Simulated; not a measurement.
# Which site? C in place of N in random wurtzite alloy of AlN and GaN (72 atoms), part 2 of 3

At which site of random wurtzite alloy of AlN and GaN (72 atoms) does C in place of N cost least, and what about the site decides it?

Kohn-Sham DFT, LDA, PAW (set soft_2), plane waves.

The cell: 27 Ga, 36 N and 9 Al. Sampling is at Γ alone, for a cell whose shortest periodic width is 8 Å.

So far. Step 2 (Single point at the start): The r.m.s. force at the start is 0.49 eV/Å. Step 3 (Relaxation): The relaxation converged after 4 steps, 1.24 eV below its start, with a largest force component of 0.027 eV/Å.

### Step 5. C on a site of N, site N36

The site has 4 bonded neighbours (Al3Ga) at 1.92 Å on average, by cutoffs that count no bonds between two metal atoms or like ions. The change is made in the relaxed cell and the atoms are relaxed again, with spin allowed.

File input.yaml:

```yaml
crystal:
  lattice:
    - [9.5094, 0.0, 0.0]
    - [-4.7547, 8.23538, 0.0]
    - [0.0, 0.0, 10.2684]
  atoms:
    [... atom lines 1 to 32 left out ...]
    - { symbol: Ga, position: [0.33332, 0.33345, 0.00193] }
    - { symbol: "N", position: [0.44373, 0.55613, 0.06617] }
    - { symbol: Al, position: [0.44382, 0.55529, 0.25172], spin: 0.6 }
    - { symbol: C, position: [0.33335, 0.33372, 0.30631], spin: 0.6 }
    - { symbol: Ga, position: [0.33279, 0.33398, 0.49814], spin: 0.6 }
    - { symbol: "N", position: [0.44215, 0.55789, 0.55837] }
    - { symbol: Ga, position: [0.44301, 0.55519, 0.74894] }
    [... atom lines 40 to 72 left out ...]
magnetization:
  spin_polarized: true
kpoints:
  mp_grid: { grid: [1, 1, 1] }
hamiltonian:
  xc: lda
scf:
  occupations: { method: fermi_dirac, width: 0.025 }
  lower_state_search: "off"
output:
  forces: true
  eigenvalues: true
relax:
  f_tol: 0.05
  max_steps: 90
```

Started as:

```bash
$ dft run input.yaml --threads 4 --pin off --max-ram 8192MiB --backend cpu --events-out ev --progress --plain --runs-dir out
```

Numbers of over 12 decimals in the logs are rounded to 6 here.

What it wrote:

```text
[...]
Crystal: 72 atoms, lattice volume = 804.155 Å³
Basis set: ecut = 420 eV, 15743 PW (Γ)
Bands: 352, of which v1, the nominal top of the filled ones, is band 279 counted from 1 (278 counted from 0)
Symmetry: 1 space group operations
[...]
k-points: 1
[...]
Starting moments: Σ|m| = 3 μB on 5 of 72 sites
[...]
SCF iter   1: F=—  HF=-118115.912906 eV  |F-HF|=—  |Δ(HF+E_count)|=         —  Δρ=5.72e-2 (↑5.38e-2 ↓5.72e-2)  dr2=1.03e2  dr2_m=9.62e-1  M=0.274 μB ∫|m|=0.447 μB  β_m=0.30  ethr=3.10e-3  ⟨swp⟩=6.0  Hψ=2660  notcnv=0
[...]
spin=Collinear: Resta preconditioning applied to the charge; magnetization (m = ρ↑ − ρ↓) channel mixes plain (no charge-response kernel on spin).
SCF iter   2: F=—  HF=-118093.859122 eV  |F-HF|=—  |Δ(HF+E_count)|=    2.21e1  Δρ=3.26e-2 (↑3.08e-2 ↓3.26e-2)  dr2=3.14e1  dr2_m=4.59e-1  M=0.545 μB ∫|m|=0.592 μB  β_m=0.30  ethr=3.10e-3  ⟨swp⟩=2.0  Hψ=1036  notcnv=0  defer=138
[...]
SCF iter   7: F=—  HF=-118084.031284 eV  |F-HF|=—  |Δ(HF+E_count)|=   7.10e-3  Δρ=2.02e-3 (↑1.70e-3 ↓2.02e-3)  dr2=4.99e-2  dr2_m=1.58e-2  M=0.995 μB ∫|m|=1.040 μB  β_m=0.30  ethr=1.64e-5  ⟨swp⟩=1.0  Hψ=810  notcnv=0  defer=138
[...]
spin-set hold released at iteration 7 (site moments contracting): the magnetisation degrees of freedom join the quasi-Newton model from the next iteration; the mixer history was flushed
SCF iter   8: F=—  HF=-118084.030803 eV  |F-HF|=—  |Δ(HF+E_count)|=   4.82e-4  Δρ=1.24e-3 (↑1.24e-3 ↓1.22e-3)  dr2=8.79e-3  dr2_m=7.25e-3  M=0.991 μB ∫|m|=1.036 μB  β_m=0.49  ethr=8.96e-6  ⟨swp⟩=2.0  Hψ=784  notcnv=0  defer=138
[...]
SCF iter  13: F=-118084.034756 eV  HF=-118084.034757 eV  |F-HF|=7.75e-7  |Δ(HF+E_count)|=   8.31e-7  Δρ=8.32e-6 (↑4.70e-6 ↓8.32e-6)  dr2=1.17e-6  dr2_m=9.50e-8  M=0.991 μB ∫|m|=1.065 μB  ethr=1.55e-9  ⟨swp⟩=1.5  Hψ=1837  notcnv=0
SCF 1 converged in 13 iterations: F = -118084.034756 eV  dr2 = 1.17e-6
[...]
relax step   1: F+E_penalty+E_count = -118084.03475642 eV  Δ(F+E_penalty+E_count) = +0.000e0 eV  max|allowed force component| = 9.315e-1 eV/Å  Δτ_max = 0.0000 Å  (13 SCF iters, dr2 threshold 6.25e-5 eV, accepted)
[...]
relax step   2: F+E_penalty+E_count = -118084.13445226 eV  Δ(F+E_penalty+E_count) = -9.970e-2 eV  max|allowed force component| = 5.617e-1 eV/Å  Δτ_max = 0.0282 Å  (7 SCF iters, dr2 threshold 5.42e-5 eV, accepted)
[...]
relax step   3: F+E_penalty+E_count = -118084.16386504 eV  Δ(F+E_penalty+E_count) = -2.941e-2 eV  max|allowed force component| = 1.150e-1 eV/Å  Δτ_max = 0.0221 Å  (10 SCF iters, dr2 threshold 1.97e-5 eV, accepted)
[...]
relax step   4: F+E_penalty+E_count = -118084.16579097 eV  Δ(F+E_penalty+E_count) = -1.926e-3 eV  max|allowed force component| = 3.115e-2 eV/Å  Δτ_max = 0.0067 Å  (11 SCF iters, accepted)
SCF converged after 11 iterations
Magnetization: 0.9986 μB (278.9993 up, 278.0007 down)
Absolute magnetization: 1.0797 μB (∫|ρ↑−ρ↓|, with the PAW one-centre terms)
[...]
Per-site moments (μB) at R_I (Å): [(0.000553406, 0.800134), (0.017354, 0.781133), (0.00844403, 0.781133), (0.045876, 0.786163), (0.000347629, 0.800002), [...]
Free energy (F): -118084.165791 eV
[...]
Internal energy: -118084.132796 eV  (E = F + TS)
E sigma→0 (E₀):  -118084.149294 eV
Entropy (-TS):   -0.032995 eV (-0.458 meV/atom)
Fermi energy:    9.112008 eV
[...]
--- Forces (eV/Å), atoms counted from 1 ---
  atom   1  Ga     0.00607649     0.00026061     0.00973804
  atom   2  N     -0.00452426    -0.00461868    -0.01757407
  atom   3  Al    -0.01952193     0.01884485     0.01003092
  atom   4  N      0.01660494     0.00677943     0.00478840
  atom   5  Ga     0.00005556    -0.01255029     0.00326859
  atom   6  N      0.00909612     0.00249164    -0.02030893
  atom   7  Al    -0.00855081     0.00007585     0.03115121
  atom   8  N      0.00050467     0.00460836    -0.01022617
  atom   9  Ga     0.00179695    -0.00221351     0.00968312
  atom  10  N     -0.00300975     0.00183910    -0.00901530
  atom  11  Ga     0.00245504    -0.00279876     0.00584043
  atom  12  N     -0.01824729     0.00123997     0.00183150
  atom  13  Ga    -0.00853767     0.00051547    -0.00624624
  atom  14  N      0.00142297    -0.00183577     0.00730604
[...]
atom  71  Ga    -0.00278690     0.00112212     0.00008731
  atom  72  N     -0.00288256    -0.00228420    -0.00556164
  max |Σ_I F_I| component: 7.79e-5 eV/Å
--- Band table (eV) ---
[...]
--- Relaxed structure (4 steps of the walk, 4 accepted, 0 SCFs on fresh bases) ---
  F+E_penalty+E_count = -118084.16579097 eV   max|allowed force component| = 3.115e-2 eV/Å
  atoms:
    - { symbol: Ga, position: [0.00158851, 0.000546856, 9.013321061757377e-6] }
    - { symbol: N, position: [0.108625, 0.222045, 0.064154] }
    - { symbol: Al, position: [0.108186, 0.221906, 0.248570] }
    - { symbol: N, position: [0.00343458, 0.0019006, 0.308125] }
[...]
- { symbol: N, position: [0.666940, 0.667010, 0.811348] }
```

Wall time 52 s (4 threads of Intel Xeon Platinum 8223CL at 3.00GHz (Skylake/Cascade Lake), shared host); peak memory 1.8 GiB; 3.3 min of CPU time.

The relaxation converged after 4 steps, 0.131 eV below its start, with a largest force component of 0.031 eV/Å.

Local excerpt of 10 atoms (numbers count through the whole input) about the C atom, after relaxation; x, y, z are measured from there.

```csv
atom,x,y,z,distance (Å),bonds,moment (μB)
C36,0.00,0.00,0.00,0.00,4,0.25
Ga37,-0.02,0.00,1.94,1.94,4,0.00
Al27,1.60,-0.92,-0.64,1.95,4,0.01
Al3,-1.62,-0.92,-0.63,1.96,4,0.01
Al35,-0.02,1.86,-0.62,1.96,4,0.01
N2,-1.61,-0.92,-2.52,3.13,4,0.02
N34,-0.01,1.86,-2.52,3.13,4,0.01
Ga33,0.00,0.00,-3.13,3.13,4,0.00
N4,-1.57,-2.73,-0.01,3.15,4,0.05
N28,1.56,-2.74,-0.02,3.15,4,0.03
```

The column of bonds counts only the pairs N-Ga within 2.38 Å, N-Al within 2.33 Å, Ga-C within 2.22 Å, Al-C within 2.21 Å; other neighbours, such as metal atoms beside each other in a compound, aren't counted, and periodic images can show an atom twice.

The largest move is 0.04 Å, by Al35.

### Step 6. C on a site of N, site N30

The site has 4 bonded neighbours (Ga4) at 1.95 Å on average. 

Input and log are left out; they have the form of those shown for this kind of step.

Run time: 71 s. Hardware: 4 threads of Intel Xeon Platinum 8223CL at 3.00GHz (Skylake/Cascade Lake), shared host; peak memory 1.8 GiB; 4.6 min of CPU time.

The relaxation converged after 6 steps, 0.0906 eV below its start, with a largest force component of 0.017 eV/Å.

### Step 7. C on a site of N, site N32

The site has 4 bonded neighbours (AlGa3) at 1.94 Å on average. 

Input and log are left out; they have the form of those shown for this kind of step.

Elapsed: 47 s, on 4 threads of Intel Xeon Platinum 8223CL at 3.00GHz (Skylake/Cascade Lake), shared host; peak memory 1.8 GiB.

The relaxation converged after 4 steps, 0.0801 eV below its start, with a largest force component of 0.048 eV/Å.

### Step 8. C on a site of N, site N4

The site has 4 bonded neighbours (Al2Ga2) at 1.93 Å on average. 

input.yaml, the sections that differ from step 5:

```yaml
crystal:
  lattice:
    - [9.5094, 0.0, 0.0]
    - [-4.7547, 8.23538, 0.0]
    - [0.0, 0.0, 10.2684]
  atoms:
    - { symbol: Ga, position: [0.00174, 0.00125, 0.00065] }
    - { symbol: "N", position: [0.11103, 0.22307, 0.06596] }
    - { symbol: Al, position: [0.11245, 0.22293, 0.25084], spin: 0.6 }
    - { symbol: C, position: [0.00516, 0.00306, 0.30785], spin: 0.6 }
    - { symbol: Ga, position: [0.00116, 0.00153, 0.49884], spin: 0.6 }
    - { symbol: "N", position: [0.11196, 0.2229, 0.56539] }
    - { symbol: Al, position: [0.11168, 0.22351, 0.75085] }
    [... atom lines 8 to 72 left out ...]
# magnetization, kpoints, hamiltonian, scf, output, relax: as in step 5
```

What it wrote:

```text
[...]
Crystal: 72 atoms, lattice volume = 804.155 Å³
Basis set: ecut = 420 eV, 15743 PW (Γ)
Bands: 352, of which v1, the nominal top of the filled ones, is band 279 counted from 1 (278 counted from 0)
Symmetry: 1 space group operations
[...]
k-points: 1
[...]
Starting moments: Σ|m| = 3 μB on 5 of 72 sites
[...]
SCF iter   1: F=—  HF=-118116.368736 eV  |F-HF|=—  |Δ(HF+E_count)|=         —  Δρ=5.86e-2 (↑5.38e-2 ↓5.86e-2)  dr2=1.04e2  dr2_m=1.67e0  M=0.243 μB ∫|m|=0.412 μB  β_m=0.30  ethr=3.10e-3  ⟨swp⟩=6.0  Hψ=2644  notcnv=0
[...]
SCF iter   3: F=—  HF=-118085.609919 eV  |F-HF|=—  |Δ(HF+E_count)|=    8.65e0  Δρ=1.69e-2 (↑1.54e-2 ↓1.69e-2)  dr2=4.30e0  dr2_m=3.91e-1  M=0.995 μB ∫|m|=1.033 μB  β_m=0.30  ethr=3.10e-3  ⟨swp⟩=4.0  Hψ=1132  notcnv=0  defer=138
[...]
SCF iter   7: F=—  HF=-118084.319390 eV  |F-HF|=—  |Δ(HF+E_count)|=   1.19e-2  Δρ=2.18e-3 (↑2.12e-3 ↓2.18e-3)  dr2=2.76e-2  dr2_m=2.64e-2  M=0.992 μB ∫|m|=1.036 μB  β_m=0.30  ethr=8.24e-6  ⟨swp⟩=1.0  Hψ=757  notcnv=0  defer=138
[...]
SCF iter   9: F=—  HF=-118084.326062 eV  |F-HF|=—  |Δ(HF+E_count)|=   5.10e-3  Δρ=8.60e-4 (↑3.68e-4 ↓8.60e-4)  dr2=1.25e-2  dr2_m=1.49e-3  M=0.993 μB ∫|m|=1.060 μB  β_m=0.53  ethr=1.38e-6  ⟨swp⟩=2.0  Hψ=937  notcnv=0  defer=138
[...]
SCF iter  12: F=-118084.325172 eV  HF=-118084.325178 eV  |F-HF|=5.51e-6  |Δ(HF+E_count)|=   3.21e-6  Δρ=2.62e-5 (↑1.16e-5 ↓2.62e-5)  dr2=9.59e-6  dr2_m=8.97e-7  M=0.991 μB ∫|m|=1.065 μB  β_m=0.69  ethr=1.12e-8  ⟨swp⟩=12.0  Hψ=3384  notcnv=0
SCF iter  13: F=-118084.325175 eV  HF=-118084.325177 eV  |F-HF|=1.73e-6  |Δ(HF+E_count)|=   4.42e-7  Δρ=1.47e-5 (↑5.87e-6 ↓1.47e-5)  dr2=2.71e-6  dr2_m=3.19e-7  M=0.991 μB ∫|m|=1.065 μB  ethr=1.72e-9  ⟨swp⟩=2.0  Hψ=2028  notcnv=0
SCF 1 converged in 13 iterations: F = -118084.325175 eV  dr2 = 2.71e-6
[...]
relax step   1: F+E_penalty+E_count = -118084.32517549 eV  Δ(F+E_penalty+E_count) = +0.000e0 eV  max|allowed force component| = 7.913e-1 eV/Å  Δτ_max = 0.0000 Å  (13 SCF iters, dr2 threshold 6.25e-5 eV, accepted)
[...]
relax step   2: F+E_penalty+E_count = -118084.41765892 eV  Δ(F+E_penalty+E_count) = -9.248e-2 eV  max|allowed force component| = 5.132e-1 eV/Å  Δτ_max = 0.0301 Å  (8 SCF iters, dr2 threshold 3.91e-5 eV, accepted)
[...]
relax step   3: F+E_penalty+E_count = -118084.45440014 eV  Δ(F+E_penalty+E_count) = -3.674e-2 eV  max|allowed force component| = 1.741e-1 eV/Å  Δτ_max = 0.0271 Å  (7 SCF iters, dr2 threshold 1.65e-5 eV, accepted)
[...]
relax step   4: F+E_penalty+E_count = -118084.45795955 eV  Δ(F+E_penalty+E_count) = -3.559e-3 eV  max|allowed force component| = 1.501e-1 eV/Å  Δτ_max = 0.0341 Å  (8 SCF iters, dr2 threshold 3.49e-6 eV, accepted)
[...]
relax step   5: F+E_penalty+E_count = -118084.46141606 eV  Δ(F+E_penalty+E_count) = -3.457e-3 eV  max|allowed force component| = 6.507e-2 eV/Å  Δτ_max = 0.0195 Å  (7 SCF iters, dr2 threshold 2.59e-6 eV, accepted)
[...]
relax step   6: F+E_penalty+E_count = -118084.46186291 eV  Δ(F+E_penalty+E_count) = -4.468e-4 eV  max|allowed force component| = 3.217e-2 eV/Å  Δτ_max = 0.0063 Å  (8 SCF iters, accepted)
SCF converged after 8 iterations
Magnetization: 0.9976 μB (278.9988 up, 278.0012 down)
Absolute magnetization: 1.0973 μB (∫|ρ↑−ρ↓|, with the PAW one-centre terms)
[...]
Per-site moments (μB) at R_I (Å): [(0.00077317, 0.800601), (0.00873339, 0.782439), (0.00518392, 0.781147), (0.262167, 0.800038), (0.00300378, 0.800038), [...]
Free energy (F): -118084.461863 eV
[...]
Internal energy: -118084.451723 eV  (E = F + TS)
E sigma→0 (E₀):  -118084.456793 eV
Entropy (-TS):   -0.010140 eV (-0.141 meV/atom)
Fermi energy:    9.115275 eV
[...]
Σ components = -118084.461863   (vs F -118084.461863, Δ=0.00e0)
--- Forces (eV/Å), atoms counted from 1 ---
  atom   1  Ga     0.00706471     0.02736220     0.01097460
  atom   2  N     -0.00136794    -0.00177802    -0.00705248
  atom   3  Al     0.02595754    -0.00010447    -0.00676410
  atom   4  C     -0.00893031    -0.00727737    -0.00406705
[...]
atom  72  N      0.00566461     0.00236097     0.00147240
  max |Σ_I F_I| component: 1.19e-4 eV/Å
--- Band table (eV) ---
[...]
--- Relaxed structure (6 steps of the walk, 6 accepted, 0 SCFs on fresh bases) ---
  F+E_penalty+E_count = -118084.46186291 eV   max|allowed force component| = 3.217e-2 eV/Å
  atoms:
    - { symbol: Ga, position: [0.000818103, 0.00160177, 0.00244823] }
    - { symbol: N, position: [0.112488, 0.225666, 0.063642] }
    - { symbol: Al, position: [0.118298, 0.227596, 0.248305] }
    - { symbol: C, position: [0.000665564, 0.003199, 0.310933] }
[...]
- { symbol: N, position: [0.665343, 0.665433, 0.811398] }
```

Elapsed: 69 s, on 4 threads; peak memory 1.8 GiB.

The relaxation converged after 6 steps, 0.137 eV below its start, with a largest force component of 0.032 eV/Å.

(Continued in part 3 of 3.)

[Logs are printed without paths, hosts, clocks, repeated set-up lines and the standing remarks that a program may print on its own settings, such as how far it seeks lower states.]

[Hosts, paths, dates, database ids (printed as entryN), source tags and the programs' standing remarks are cut or masked in the printed files.]
